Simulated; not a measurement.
# ZrSe2/ZrSe2 (1T multilayer): band gap by G0W0 on LDA, part 2 of 2

How far does one-shot GW move the LDA gap of ZrSe2/ZrSe2 (1T multilayer)?

LDA, then G0W0 on it, plane waves, PAW. Known limits of the many-body steps: not at the basis limit; coarse mesh for a sheet; no spin-orbit coupling.

So far. Step 3 (Bands along the symmetry lines): The gap is indirect, with the least direct gap 0.79 eV higher.

## Step 4: One-shot GW

G0W0 replaces the xc potential by the self-energy, built once from these orbitals. Only a window of levels is corrected, while the sums run over the empty bands that the input names.

This step: G0W0 on LDA, plane waves, PAW.

input.yaml

```yaml
crystal:
  lattice:
    - [3.7124920231, 0.0, 0.0]
    - [-1.8562460115, 3.2151124033, 0.0]
    - [0.0, 0.0, 41.4]
  atoms:
    - { symbol: Zr, position: [0.0, 0.0, 0.4281324749] }
    - { symbol: Se, position: [0.3333333333, 0.6666666667, 0.4661134961] }
    - { symbol: Se, position: [0.6666666667, 0.3333333333, 0.3903370596] }
    - { symbol: Zr, position: [0.0, 0.0, 0.5718675251] }
    - { symbol: Se, position: [0.3333333333, 0.6666666667, 0.6096629404] }
    - { symbol: Se, position: [0.6666666667, 0.3333333333, 0.5338865039] }
  periodic: [true, true, false]
kpoints:
  mp_grid: { grid: [6, 6, 1] }
hamiltonian:
  xc: lda
scf:
  occupations: { method: fixed }
  convergence: { dr2_threshold: 1.0e-10 }
gw:
  n_empty_bands: 588
  ecut_chi: 65.0
  qp_bands: [v2, c2]
  qp_kpoints: band_edges
  screening: { model: contour_deformation }
```

Command:

```sh
> dft run input.yaml --threads 4 --pin off --max-ram 17510MiB --backend cpu --events-out ev --progress --plain --runs-dir out
```

Numbers of over 12 decimals in the logs are rounded to 6 here.

What it wrote:

```text
[...]
Crystal: 6 atoms, lattice volume = 494.154 Å³
Basis set: ecut = 420 eV, 9715 PW (Γ)
Bands: 53, of which v1, the nominal top of the filled ones, is band 44 counted from 1 (43 counted from 0)
Symmetry: 12 space group operations
[...]
k-points: 7 of 36
[...]
SCF iter   1: F=—  HF=-29695.842466 eV  |F-HF|=—  |Δ(HF+E_count)|=         —  Δρ=2.56e-3  dr2=3.02e-2  ethr=1.77e-3  ⟨swp⟩=5.9  Hψ=1362  notcnv=0  defer=46
[...]
SCF iter  11: F=-29695.836354 eV  HF=-29695.836354 eV  |F-HF|=7.13e-10  |Δ(HF+E_count)|=  3.27e-11  Δρ=5.62e-8  dr2=3.26e-11  ethr=1.00e-12  ⟨swp⟩=20.7  Hψ=1883  notcnv=0
SCF 1 converged in 11 iterations: F = -29695.836354 eV  dr2 = 3.26e-11
[...]
G₀W₀ screening: q 1/7
[... further progress lines ...]
SCF converged after 11 iterations
Free energy (F): -29695.836354 eV
[...]
Internal energy: -29695.836354 eV  (E = F + TS)
E sigma→0 (E₀):  -29695.836354 eV
Fermi energy:    -5.637556 eV
[...]
--- Band table (eV; the first three rows and the last of 7) ---
  k-point 0: bands = [... 40 lower, -5.7850, -5.7850, -5.6376, -5.6376, -4.6842, -4.6842, -4.6614, -4.6614, ... 5 higher]
  k-point 1: bands = [... 40 lower, -6.7749, -6.5323, -6.3598, -6.1211, -4.7426, -4.7244, -3.8701, -3.8408, ... 5 higher]
  k-point 2: bands = [... 40 lower, -7.3191, -6.9492, -6.7314, -6.6583, -5.2662, -5.1549, -3.2720, -3.1998, ... 5 higher]
  k-point 6: bands = [... 40 lower, -8.0487, -7.8456, -7.8456, -7.5993, -3.8723, -3.8371, -3.4486, -3.4486, ... 5 higher]
--- G₀W₀: contour deformation, 8 samples at zero and on the imaginary axis and 2 off it, 36 q-points, 588 empty bands' worth ---
  eigenvalues of the whole cell's RPA ε∞ on this k-mesh (on a slab, of 1 + 4πα/V) = 1.2506, 9.1702, 9.1702; static W/v taken at q = 0 is 0.270904
  bands read: the sum over 632 bands ends inside a degenerate multiplet in 1 slot, whose members it reads at an even weight; the widest, k=0: bands 632 to 633 (counted from 1) at 1/2 each
  gw.qp_kpoints: band_edges: 4 of 7 stored k-points solved, in 1 pass; an edge of the gap read off the rows below is read off those points alone
    valence top: of the k-points left out ik 4 came nearest to being solved in a further pass, in band 44 (counted from 1, as in the quasiparticle table): it holds the edge there only if its correction is more favourable than any solved in that band by at least 0.892 eV; those differ by 0.107 eV
    conduction bottom: of the k-points left out ik 5 came nearest to being solved in a further pass, in band 45 (counted from 1, as in the quasiparticle table): it holds the edge there only if its correction is more favourable than any solved in that band by at least 0.858 eV; those differ by 0.136 eV
    ik  band        ε_KS         Σx   Σc(E_QP)       V_xc       Z   E_QP_lin       E_QP  E_QP is
     0    43     -5.6376   -17.5723     1.3919   -16.1854  0.7094    -5.6326    -5.6326  root
     0    44     -5.6376   -17.5723     1.3919   -16.1854  0.7094    -5.6326    -5.6326  root
     0    45     -4.6842   -10.6585    -4.8590   -16.2638  0.6902    -3.8917    -3.9379  root
     0    46     -4.6842   -10.6585    -4.8590   -16.2638  0.6902    -3.8917    -3.9379  root
     1    43     -6.3598   -16.8406     1.1407   -15.7374  0.7003    -6.3224    -6.3223  root
     1    44     -6.1211   -17.0313     1.5909   -15.4120  0.7010    -6.1496    -6.1495  root
     1    45     -4.7426   -10.4129    -4.6195   -15.7186  0.6918    -4.0192    -4.0563  root
     1    46     -4.7244   -10.5384    -4.5726   -15.8021  0.6930    -3.9954    -4.0333  root
     2    43     -6.7314   -17.2930     1.6732   -15.5638  0.6959    -6.7876    -6.7873  root
     2    44     -6.6583   -17.2246     1.8262   -15.3421  0.6919    -6.7146    -6.7147  root
     2    45     -5.2662   -10.1280    -4.2297   -14.9861  0.7002    -4.6107    -4.6378  root
     2    46     -5.1549   -10.3662    -4.1984   -15.2046  0.6986    -4.4857    -4.5149  root
     3    43     -6.9233   -17.1130     1.9249   -15.0934  0.6883    -7.0187    -7.0180  root
     3    44     -6.6708   -17.6115     1.9102   -15.5992  0.6982    -6.7733    -6.7728  root
     3    45     -5.4693   -10.2985    -4.0165   -14.9249  0.7016    -4.8351    -4.8593  root
     3    46     -5.3366   -10.5807    -4.0022   -15.2087  0.7002    -4.6835    -4.7108  root
```

Run time: 7.9 min. Hardware: 4 threads of Arm Neoverse V1, shared host; peak memory 4.8 GiB.

This step gave:

```
bands summed                                 : 632
plane waves in the screening matrix          : 625
q-points in the mesh                         : 36
G0W0 gap on the mesh                         : 0.7732 eV
k of the valence top                         : 0, 0, 0
k of the conduction bottom                   : 0, -0.5, 0
starting gap on the mesh                     : 0.1683 eV
Z at the valence top                         : 0.7094
Z at the conduction bottom                   : 0.7016
least direct G0W0 gap on the computed points : 1.695 eV
```

The gap on the mesh goes from 0.17 eV to 0.77 eV, a correction of +0.60 eV. Between the two edge states, bare exchange in place of the xc potential would open the gap by 6.01 eV, and correlation takes back 5.41 eV.

Limits: finite bands, cutoff and mesh; coarse mesh for a sheet; no spin-orbit coupling. v1 is the top filled band, c1 the lowest empty one. The levels before and after the correction (eV, zero at the valence-band top of each column):

|  | conduction bottom | valence top |
| --- | --- | --- |
| Kohn-Sham | 0.17 | 0.00 |
| G0W0 | 0.77 | 0.00 |

```csv
,level,occupation,energy (eV)
Kohn-Sham,Γ v2-v1,2,0.000
Kohn-Sham,Γ c1-c2,0,0.953
Kohn-Sham,(0 -0.5 0) v2,2,-1.286
Kohn-Sham,(0 -0.5 0) v1,2,-1.033
Kohn-Sham,(0 -0.5 0) c1,0,0.168
Kohn-Sham,(0 -0.5 0) c2,0,0.301
G0W0,Γ v2-v1,2,0.000
G0W0,Γ c1-c2,0,1.695
G0W0,(0 -0.5 0) v2,2,-1.385
G0W0,(0 -0.5 0) v1,2,-1.140
G0W0,(0 -0.5 0) c1,0,0.773
G0W0,(0 -0.5 0) c2,0,0.922
```

The parts of the quasiparticle energy at the two band edges (eV; QP = start + Σx + Σc − Vxc):

```csv
run,edge,start,Σx,Σc,Vxc,Z,QP
G0W0,valence top,-5.64,-17.57,1.39,-16.19,0.71,-5.63
G0W0,conduction bottom,-5.47,-10.30,-4.02,-14.92,0.70,-4.86
```

## Step 5: What spin-orbit coupling does to the gap

The many-body steps leave out spin-orbit coupling, so its effect is taken from a two-component run, with twice the bands.

This step: DFT, LDA with spin-orbit coupling, plane waves, PAW.

input.yaml, the sections that differ from step 4:

```yaml
kpoints:
  mp_grid: { grid: [6, 6, 1] }
  band_path:
    path: [[0.0, 0.0, 0.0], [0.5, 0.0, 0.0], [0.3333333333, 0.3333333333, 0.0]]
    npoints: 1
scf:
  occupations: { method: fermi_dirac, width: 0.02 }
  n_extra_bands: 12
magnetization:
  noncollinear: true
  spin_orbit: true
output:
  eigenvalues: true
  forces: true
  stress: true
# crystal, hamiltonian: as in step 4
# gw: removed
```

What it wrote:

```text
[...]
non-collinear run that drives no moment, with spin-orbit: no starting moment large enough to seed its density (crystal.atoms[].spin), no starting occupations that ask for one, no magnetisation constraint and no magnetic field, so the semilocal B_xc is pinned to zero
Crystal: 6 atoms, lattice volume = 494.154 Å³
Basis set: ecut = 420 eV, 9715 PW (Γ)
Bands: 100, of which v1, the nominal top of the filled ones, is band 88 counted from 1 (87 counted from 0)
Symmetry: 12 space group operations + 12 with time reversal
[...]
k-points: 7 of 36
Projection manifold: j_resolved (fully-relativistic pseudo-atomic orbitals)
[...]
SCF iter   1: F=—  HF=-29699.235383 eV  |F-HF|=—  |Δ(HF+E_count)|=         —  Δρ=2.13e-2  dr2=3.31e0  dr2_m=0.00e0 (ungated)  ethr=3.10e-3  |M|=0.00e0 ∫|m|=0.00e0 μB  |m|>n=0.0e0 m-floor=0.0e0 τ_xc=0.0e0  β_m=0.30  ⟨swp⟩=10.3  Hψ=2095  notcnv=0
[...]
spin=Noncollinear: Resta preconditioning applied to the charge; magnetization (m_x, m_y, m_z) channels mix plain (no charge-response kernel on spin).
SCF iter   2: F=—  HF=-29698.460990 eV  |F-HF|=—  |Δ(HF+E_count)|=   7.74e-1  Δρ=1.23e-2  dr2=1.05e0  dr2_m=0.00e0 (ungated)  ethr=3.10e-3  |M|=0.00e0 ∫|m|=0.00e0 μB  |m|>n=0.0e0 m-floor=0.0e0 τ_xc=0.0e0  β_m=0.46  ⟨swp⟩=2.6  Hψ=530  notcnv=0  defer=38
[...]
SCF iter  11: F=-29698.104312 eV  HF=-29698.104312 eV  |F-HF|=1.39e-8  |Δ(HF+E_count)|=   4.13e-8  Δρ=1.25e-6  dr2=1.12e-8  dr2_m=0.00e0 (ungated)  ethr=1.14e-10  |M|=0.00e0 ∫|m|=0.00e0 μB  |m|>n=0.0e0 m-floor=0.0e0 τ_xc=0.0e0  ⟨swp⟩=17.0  Hψ=1951  notcnv=0
SCF 1 converged in 11 iterations: F = -29698.104312 eV  dr2 = 1.12e-8
[...]
SCF converged after 11 iterations
Magnetization: |M| = 0.0000 μB,  M = (+0.0000, +0.0000, +0.0000) μB
Absolute magnetization: 0.0000 μB (∫|m|)
  site 0: m = (+0.0000, +0.0000, +0.0000) μB, |m| = 0.0000 μB  (R = 1.09 Å)
  site 1: m = (+0.0000, +0.0000, +0.0000) μB, |m| = 0.0000 μB  (R = 1.10 Å)
  site 2: m = (+0.0000, +0.0000, +0.0000) μB, |m| = 0.0000 μB  (R = 1.09 Å)
  site 3: m = (+0.0000, +0.0000, +0.0000) μB, |m| = 0.0000 μB  (R = 1.09 Å)
  site 4: m = (+0.0000, +0.0000, +0.0000) μB, |m| = 0.0000 μB  (R = 1.09 Å)
  site 5: m = (+0.0000, +0.0000, +0.0000) μB, |m| = 0.0000 μB  (R = 1.10 Å)
Free energy (F): -29698.104312 eV
[...]
Internal energy: -29698.101846 eV  (E = F + TS)
E sigma→0 (E₀):  -29698.103079 eV
Entropy (-TS):   -0.002467 eV (-0.411 meV/atom)
Fermi energy:    -5.490174 eV
[...]
--- Forces (eV/Å), atoms counted from 1 ---
  atom   1  Zr     0.00000000     0.00000000     0.00469210
  atom   2  Se     0.00000000    -0.00000000     0.02346154
  atom   3  Se    -0.00000000     0.00000000    -0.02582041
  atom   4  Zr    -0.00000000    -0.00000000    -0.00469210
  atom   5  Se     0.00000000    -0.00000000     0.02582041
  atom   6  Se    -0.00000000     0.00000000    -0.02346154
  max |Σ_I F_I| component: 7.01e-18 eV/Å
--- 2D stress c σ (N/m, compression-positive) ---
       -0.210944       0.000000       0.000000
        0.000000      -0.210944       0.000000
        0.000000       0.000000       0.000000
  P = ½ c Tr σ = -0.2109 N/m
--- Band table (eV; the first three rows and the last of 7) ---
  k-point 0: bands = [... 84 lower, -5.6300, -5.6300, -5.4794, -5.4794, -4.6812, -4.6812, -4.6739, -4.6739, ... 8 higher]
  k-point 1: bands = [... 84 lower, -6.3889, -6.3889, -6.0768, -6.0768, -4.7366, -4.7366, -4.7193, -4.7193, ... 8 higher]
  k-point 2: bands = [... 84 lower, -6.8287, -6.8287, -6.5673, -6.5673, -5.2602, -5.2602, -5.1501, -5.1501, ... 8 higher]
  k-point 6: bands = [... 84 lower, -7.8166, -7.8166, -7.5975, -7.5975, -3.8654, -3.8654, -3.8308, -3.8308, ... 8 higher]
```

Run time: 42 s. Hardware: 4 threads; peak memory 3 GiB; 2.8 min of CPU time.

Numbers from this step:

| Property | Result |
| --- | --- |
| gap | 0.01564 eV |
| valence top at | Γ |
| conduction bottom at | M |
| least direct gap | 0.7982 eV |
| cell height | 41.4 Å |
| thickness between outer atoms | 9.080 Å |
| ionisation potential (top face) | 5.479 eV |
| electron affinity (top face) | 5.464 eV |

The gap by band count is 0.02 eV. The coupling has all but closed it or inverted the bands, so the difference from LDA may be no measure of the shift.

With spin-orbit coupling the LDA gap goes from 0.169 eV to 0.016 eV, a change of −0.153 eV, read at the same corners and edge points and on the mesh. Added to the G0W0 gap, 0.773 eV, it gives 0.620 eV.

## Step 6: What came out

| Property | Result |
| --- | --- |
| LDA gap | 0.17 eV, indirect |
| G0W0 gap on the mesh | 0.77 eV, from k = Γ to k = (0.000, -0.500, 0.000) |
| with the spin-orbit change | 0.62 eV |
| GW settings | 6×6×1 mesh, 588 empty bands, screening to 65 eV |
| known limits | not at the basis limit; coarse mesh for a sheet |

In words: The correction moves the gap on the mesh from 0.17 eV to 0.77 eV (+0.60 eV): the valence edge shifts by +0.005 eV and the conduction edge by +0.61 eV on the run's own scale; in a sheet such absolute shifts are far from their band limit. Z is 0.71 and 0.70 at the edges, as usual for well-defined quasiparticles. The GW step took 7.9 min, about 61 times the 7.8 s of the LDA step. The run is at finite bands, cutoff and mesh; with a second rung (286 bands and 36 eV gave 0.68 eV, 632 bands and 65 eV 0.77 eV), a line in one over the bands estimates the limit at 0.85 eV on this mesh. The mesh in the plane is coarse for a sheet; gap and any exciton binding can still move on denser ones.

[Paths, hosts, dates, memory and timing lines, banners, echoed tables and standing remarks are left out of the program output.]

[Logs are printed without paths, hosts, clocks, repeated set-up lines and the standing remarks that a program may print on its own settings, such as how far it seeks lower states.]

[Runs of the session that timed out or met a known fault of the program may be left out.]

[Cells called generated may have been cut or substituted from an entry of the Crystallography Open Database or the Materials Project.]

[Hosts, paths, dates, database ids (printed as entryN), source tags and the programs' standing remarks are cut or masked in the printed files.]
